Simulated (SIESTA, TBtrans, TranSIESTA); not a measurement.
# 3 atomic layers of Si(001) between CoSi2(001) leads (relaxed at zero bias, lead layers held): electron transport, part 5 of 5

Which level of theory is enough for the transmission of 3 atomic layers of Si(001) between CoSi2(001) leads (relaxed at zero bias, lead layers held)? The current runs along the third cell vector; the first and last atoms are layers of the leads.

SIESTA 5.4.2, TranSIESTA 5.4.2 and TBtrans 5.4.2; PBE, numerical atomic orbitals (DZP), PseudoDojo norm-conserving files converted to PSML; other levels are named step by step (the session's first sound run).

So far. Step 12 (The junction at zero bias): Counted from each run's Fermi level, the end layer's on-site energies lie 0.037 eV from those of the bulk electrode, a small step on average. Step 13 (Transmission at zero bias): The conductance is 0.455 G0, 3.2 % under that of the case PBE, DZP. Per area that is a resistance of 0.00414 Ω µm², or 2.88 fΩ m² once the contact resistance of the lead's 1.488 channels (thermal mean) is taken off.

### Step 14. Levels compared

This step: transmission of one junction over levels of basis, functional and code, with cost (SIESTA post-processed).

The levels are set side by side. They share one geometry, unless a row names other leads, so they differ by the settings that each row names.

Times from shared hosts. Ladder, by row:

```
                                 level  program  T at E_F, sum over listed spins  conductance (G0)  r.m.s. of T(E) from the first row  core-minutes, all zero-bias steps
                              PBE, DZP  TBtrans                           0.4796            0.4693                                  0                              123.2
                         periodic cell  TBtrans                           0.4765            0.4598                            0.01533                              63.88
              basis SZP, periodic cell  TBtrans                           0.4744            0.4518                             0.0298                              25.09
         functional LDA, periodic cell  TBtrans                           0.4844            0.4673                            0.01677                              64.21
periodic cell, transverse k mesh 28×28  TBtrans                           0.4537            0.4545                            0.01941                                141
```

1e-10 stands for smaller values and for energies where a level's lead has no channel. Table of transmission by energy, zero at the Fermi level:

```
energy (eV)  PBE, DZP  periodic cell  basis SZP, periodic cell  functional LDA, periodic cell  periodic cell, transverse k mesh …
     -0.600     0.441          0.445                     0.425                          0.453                               0.442
     -0.560     0.489          0.485                     0.387                          0.495                               0.505
     -0.520     0.491          0.502                     0.475                          0.510                               0.513
     -0.440     0.514          0.515                     0.497                          0.528                               0.503
     -0.400     0.534          0.520                     0.501                          0.518                               0.489
     -0.360     0.524          0.503                     0.507                          0.515                               0.496
     -0.320     0.507          0.505                     0.507                          0.507                               0.510
     -0.280     0.506          0.501                     0.498                          0.506                               0.518
     -0.200     0.476          0.463                     0.466                          0.465                               0.477
     -0.160     0.466          0.468                     0.457                          0.483                               0.466
     -0.120     0.464          0.451                     0.443                          0.459                               0.474
     -0.080     0.454          0.449                     0.438                          0.455                               0.473
     -0.040     0.462          0.465                     0.450                          0.473                               0.470
      0.000     0.480          0.477                     0.474                          0.484                               0.454
      0.040     0.482          0.452                     0.441                          0.455                               0.441
      0.080     0.435          0.417                     0.418                          0.433                               0.436
      0.120     0.428          0.418                     0.398                          0.426                               0.435
      0.160     0.420          0.411                     0.398                          0.418                               0.420
      0.200     0.399          0.369                     0.358                          0.375                               0.387
      0.280     0.384          0.371                     0.356                          0.380                               0.373
      0.320     0.364          0.351                     0.336                          0.362                               0.357
      0.360     0.359          0.352                     0.334                          0.359                               0.348
      0.400     0.353          0.339                     0.328                          0.340                               0.333
      0.440     0.334          0.326                     0.304                          0.332                               0.313
      0.520     0.375          0.345                     0.331                          0.335                               0.330
      0.560     0.322          0.307                     0.292                          0.314                               0.312
      0.600     0.320          0.284                     0.289                          0.275                               0.295
```

### Step 15. Results

| Item | Value |
| --- | --- |
| conductance, PBE, DZP | 0.469 G₀ |
| conductance, periodic cell | 0.460 G₀ |
| conductance, basis SZP, periodic cell | 0.452 G₀ |
| conductance, functional LDA, periodic cell | 0.467 G₀ |
| conductance, periodic cell, transverse k mesh 28×28 | 0.455 G₀ |
| largest force component left on a free atom in the relaxation shown, at its settings | 0.0646 eV/Å |

In words: The conductance is 0.469 G0 by PBE, DZP and spans 0.452 (basis SZP, periodic cell) to 0.469 G0 (PBE, DZP) over the 5 levels of the ladder counted here; side tests aren't counted. So the choice hardly matters here. In the case PBE, DZP the junction passes 30 % of what the lead's channels allow. Among rungs that give a conductance the cost spans 25 to 141 core-minutes on shared hosts, where costs within about 30 % count as alike and the number of cycles enters too; among the ladder's rungs the cheapest within 10 % of the conductance by PBE, DZP is basis SZP, periodic cell, a match at the Fermi level that need not hold over the whole curve. T(E) is not on one transverse mesh throughout (14×14 and 28×28), so differences between cases hold the meshes' errors too. TranSIESTA warns that the electrodes have fewer than the 20 k-points along the current that it recommends. The first level has open boundaries; rungs on a periodic cell are best compared with each other, since against an open run the change of boundary enters too. The film is strained to the lead's lattice, with one termination and registry. Of the session's 17 records, 4 are not shown: repeated electrode runs and relaxations, cycles of the same form as earlier ones, some side tests of settings, or summaries that rest on unsound runs.

Wall times in the study that this comes from, which may hold more runs than are used here, all on 4 MPI ranks of Arm Neoverse V1, shared host:

| program | run | level | formula | atoms | k-mesh | basis | transverse mesh | runs | wall time |
| --- | --- | --- | --- | --- | --- | --- | --- | --- | --- |
| SIESTA | relaxation | PBE | Co12Si29 | 41 | 5×5×1 | DZP | – | 1 | 14 min |
| SIESTA | SCF | PBE | CoSi2 | 12 | 8×8×2 | DZP | 14×14 | 1 | 48 s |
| TranSIESTA | SCF | PBE | Co12Si29 | 41 | 8×8×2 | DZP | 14×14 | 1 | 23 min |
| TBtrans | transmission | PBE | Co12Si29 | 41 | 8×8×2 | DZP | 14×14 | 2 | 6.6 min each |
| SIESTA | SCF | PBE | Co12Si29 | 41 | 8×8×2 | DZP | 14×14 | 1 | 8.5 min |
| SIESTA | SCF | PBE | Co12Si29 | 41 | 8×8×2 | SZP | 14×14 | 1 | 3.5 min |
| TBtrans | transmission | PBE | Co12Si29 | 41 | 8×8×2 | SZP | 14×14 | 1 | 2.3 min |
| SIESTA | SCF | LDA | Co12Si29 | 41 | 8×8×2 | DZP | 14×14 | 1 | 8.7 min |
| TBtrans | transmission | LDA | Co12Si29 | 41 | 8×8×2 | DZP | 14×14 | 1 | 6.6 min |
| SIESTA | SCF | PBE | Co12Si29 | 41 | 8×8×2 | DZP | 28×28 | 1 | 8.2 min |
| TBtrans | transmission | PBE | Co12Si29 | 41 | 8×8×2 | DZP | 28×28 | 1 | 26 min |

Each time is that of one step. Some steps read the files of earlier runs, which need not all be listed here.

[Logs are printed without paths, hosts, clocks, repeated set-up lines and the standing remarks that a program may print on its own settings, such as how far it seeks lower states.]

[Hosts, paths, dates, database ids (printed as entryN), source tags and the programs' standing remarks are cut or masked in the printed files.]

[The hand estimate by Mott's formula is printed only where it lies within 25 % of the full integral.]
